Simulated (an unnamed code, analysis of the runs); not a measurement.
# Scatterers in a linear La chain, part 6 of 6

Wanted: T(E), conductance and thermopower of the chain with each of a few defects.

unnamed code; DFT PBEsol, plane waves, PAW; relaxation of a chain's period (the session's first sound run).

So far, transmission at the energy nearest the Fermi level, one spin: step 5 (the open system, 12 atoms, defect one La replaced by Mg) 1.57; step 7 (transmission, 12 atoms, defect one atom moved sideways, not relaxed) 3.99; step 10 (transmission between the leads, 14 atoms, defect HH set into the chain) 1.09.

### Step 11. Conductance and thermopower from T(E), 14 atoms (continued)

The two levels move by half the bias each and T(E) is held rigid. Table of current from the zero-bias T(E) by bias:

| bias (V) | current from the zero-bias T(E) (μA) |
| --- | --- |
| 0.000 | 0 |
| 0.100 | 8.44 |
| 0.200 | 16.9 |
| 0.300 | 25.3 |
| 0.400 | 33.6 |
| 0.500 | 41.8 |
| 0.600 | 49.9 |
| 0.700 | 57.7 |
| 0.800 | 65.2 |
| 0.900 | 72.4 |
| 1.000 | 79.1 |
| 1.100 | 85.3 |
| 1.200 | 90.9 |
| 1.300 | 96.1 |
| 1.400 | 101 |
| 1.500 | 107 |
| 1.600 | 113 |
| 1.700 | 119 |
| 1.800 | 125 |
| 1.900 | 131 |
| 2.000 | 137 |

The thermopower is 2.75 μV/K. The Lorenz ratio is 1.00, where the Wiedemann-Franz law gives 1. Moving the level by up to 0.1 eV either way gives 1.4 to 2.9 μV/K.

### Step 12. The same system on other settings

This step: DFT PBEsol, plane waves, PAW; transmission of a junction in a chain; changed: output.transmission.e_range = [-0.02, 0.02], output.transmission.de = 0.01, scf.max_iter = 80 (unnamed code).

System of this step: linear La chain, one La replaced by Mg. The cell holds 12 atoms: 11 La and 1 Mg. Cell: a = 7.500 Å, b = 7.500 Å, c = 33.848 Å, α = 90.0°, β = 90.0°, γ = 90.0°. Regions: held atoms, 8 atoms (8 La); free atoms, 4 atoms (3 La and 1 Mg). Vacuum lies along a and b. The structure's axis is c.

The input of the transmission run (one La replaced by Mg) is made doubtful on purpose. The ELF is not written this time.

input.yaml reads:

```yaml
crystal:
  lattice:
    - [7.5, 0.0, 0.0]
    - [0.0, 7.5, 0.0]
    - [0.0, 0.0, 33.8478873055]
  atoms:
    - { symbol: La, position: [0.5, 0.5, 0.0] }
    - { symbol: La, position: [0.5, 0.5, 0.086258184] }
    - { symbol: La, position: [0.5, 0.5, 0.172516367] }
    - { symbol: La, position: [0.5, 0.5, 0.258774551] }
    - { symbol: La, position: [0.5, 0.5, 0.3384084326] }
    - { symbol: La, position: [0.5, 0.5, 0.4145960996] }
    - { symbol: Mg, position: [0.5, 0.5, 0.4970218437] }
    - { symbol: La, position: [0.5, 0.5, 0.579044429] }
    - { symbol: La, position: [0.5, 0.5, 0.654967266] }
    - { symbol: La, position: [0.5, 0.5, 0.741225449] }
    - { symbol: La, position: [0.5, 0.5, 0.827483633] }
    - { symbol: La, position: [0.5, 0.5, 0.913741816] }
kpoints:
  mp_grid: { grid: [1, 1, 4] }
scf:
  occupations: { method: fermi_dirac, width: 0.05 }
  max_iter: 80
hamiltonian:
  xc: pbesol
output:
  transmission:
    e_range: [-0.02, 0.02]
    de: 0.01
    kmesh: [1, 1]
    reduced_basis: true
    leads: [[11, 0]]
  dos: { projected: true, e_range: [-4, 3] }
  write_potential: true
  write_density: true
  volumetric_format: npy
```

Run with:

```sh
$ dft run input.yaml --threads 4 --pin off --max-ram 8192MiB --backend cpu --events-out ev --progress --plain --runs-dir out
```

Numbers of over 12 decimals in the logs are rounded to 6 here.

What it wrote:

```text
[...]
Crystal: 12 atoms, lattice volume = 1903.944 Å³
Basis set: ecut = 420 eV, 37249 PW (Γ)
Bands: 79, of which v1, the nominal top of the filled ones, is band 66 counted from 1 (65 counted from 0)
Symmetry: 8 space group operations
[...]
k-points: 3 of 4 (time reversal used)
[...]
SCF iter   1: F=—  HF=-69659.597062 eV  |F-HF|=—  |Δ(HF+E_count)|=         —  Δρ=1.31e-2  dr2=2.59e1  ethr=1.77e-3  ⟨swp⟩=13.7  Hψ=1527  notcnv=0
[...]
SCF iter  15: F=-69657.665082 eV  HF=-69657.665082 eV  |F-HF|=1.33e-8  |Δ(HF+E_count)|=   1.30e-8  Δρ=6.77e-7  dr2=2.25e-8  ethr=7.63e-11  ⟨swp⟩=16.3  Hψ=816  notcnv=0
SCF 1 converged in 15 iterations: F = -69657.665082 eV  dr2 = 2.25e-8
[...]
transmission: 43 of 258 steps passed
transmission: 86 of 258 steps passed
[...]
transmission: 258 of 258 steps passed
[...]
SCF converged after 15 iterations
Free energy (F): -69657.665082 eV
[...]
Internal energy: -69657.438018 eV  (E = F + TS)
E sigma→0 (E₀):  -69657.551550 eV
Entropy (-TS):   -0.227064 eV (-18.922 meV/atom)
Fermi energy:    0.047981 eV
[...]
--- Band table (eV) ---
  k-point 0: bands = [... 62 lower, -0.2061, -0.1654, 0.0689, 0.0689, 0.0905, 0.2465, 0.2523, 0.2523, ... 9 higher]
  k-point 1: bands = [... 62 lower, -0.1999, -0.0638, 0.0000, 0.0000, 0.0855, 0.2467, 0.3337, 0.3337, ... 9 higher]
  k-point 2: bands = [... 62 lower, -0.1915, -0.0576, -0.0576, 0.0356, 0.1744, 0.1908, 0.2470, 0.3373, ... 9 higher]
--- Transmission ---
  basis      : 497 plane waves across, 43 finite elements along
  points     : 1, standing for a mesh of 1 x 1
[...]
channels       : 4.000000e0 a spin
    conductance    : none, the energies end too early or step too widely for 300 K: set another output.transmission.e_range or a lower de, or, where they end at an eighth of basis.ecutwfc, a higher one
  junction   : crystal 0 to crystal 0, 1.46 to 32.39 Å
    transmission   : 1.584929e0 a spin
[...]
```

The job ended after 35 s (4 threads of Arm Neoverse V2, shared host; peak memory 2.4 GiB).

Residual by cycle:

cycle, log10 residual and a bar from the least value:
```
        1        1.4 ##############################
        2        0.5 ###########################
        4       -0.7 #######################
        5       -1.4 #####################
        6       -2.2 ##################
        7       -2.8 ################
        9       -4.1 ############
       10       -4.5 ###########
       11       -5.0 #########
       12       -5.4 ########
       14       -6.9 ###
       15       -7.6
```

The run finished. A setting was moved off its sound value on purpose, so it serves as a test and not as the result.

The fault put into the input: a range too narrow for a conductance (output.transmission.e_range = [-0.02, 0.02] and output.transmission.de = 0.01).

### Step 13. Results

```json
{"conductance of the perfect wire": "4.00 G₀", "conductance, one La replaced by Mg": "1.58 G₀", "thermopower, one La replaced by Mg": "-12.3 μV/K", "conductance, one atom moved sideways, not relaxed": "3.99 G₀", "thermopower, one atom moved sideways, not relaxed": "-0.0379 μV/K", "conductance, HH set into the chain": "1.09 G₀", "thermopower, HH set into the chain": "2.75 μV/K"}
```

In words: The lowest conductance comes with HH set into the chain (1.09 G₀) and the highest with one atom moved sideways, not relaxed (3.99 G₀). With one La replaced by Mg, 39 % of the conductance of that run's own lead (4.00 G₀) is left. With one atom moved sideways, not relaxed, 100 % of the conductance of that run's own lead (4.00 G₀) is left, so it scatters little at the Fermi level. With HH set into the chain, 27 % of the conductance of that run's own lead (4.00 G₀) is left. Transport is coherent and elastic here: the atoms are frozen, so scattering by vibrations plays no part. The free region is short: held atoms still bear up to 1.7 eV/Å after a relaxation, and in that cell it isn't centred on the defect. Spin-orbit coupling is left out, which matters for the bands of heavy atoms. A cell with an odd number of electrons ran without spin; a level of the scatterer near the Fermi level could split if spin were allowed. The lead's cell of one atom keeps the chain straight and evenly spaced; a zigzag or dimerised form may lie lower.

[Logs are printed without paths, hosts, clocks, repeated set-up lines and the standing remarks that a program may print on its own settings, such as how far it seeks lower states.]

[Hosts, paths, dates, database ids (printed as entryN), source tags and the programs' standing remarks are cut or masked in the printed files.]
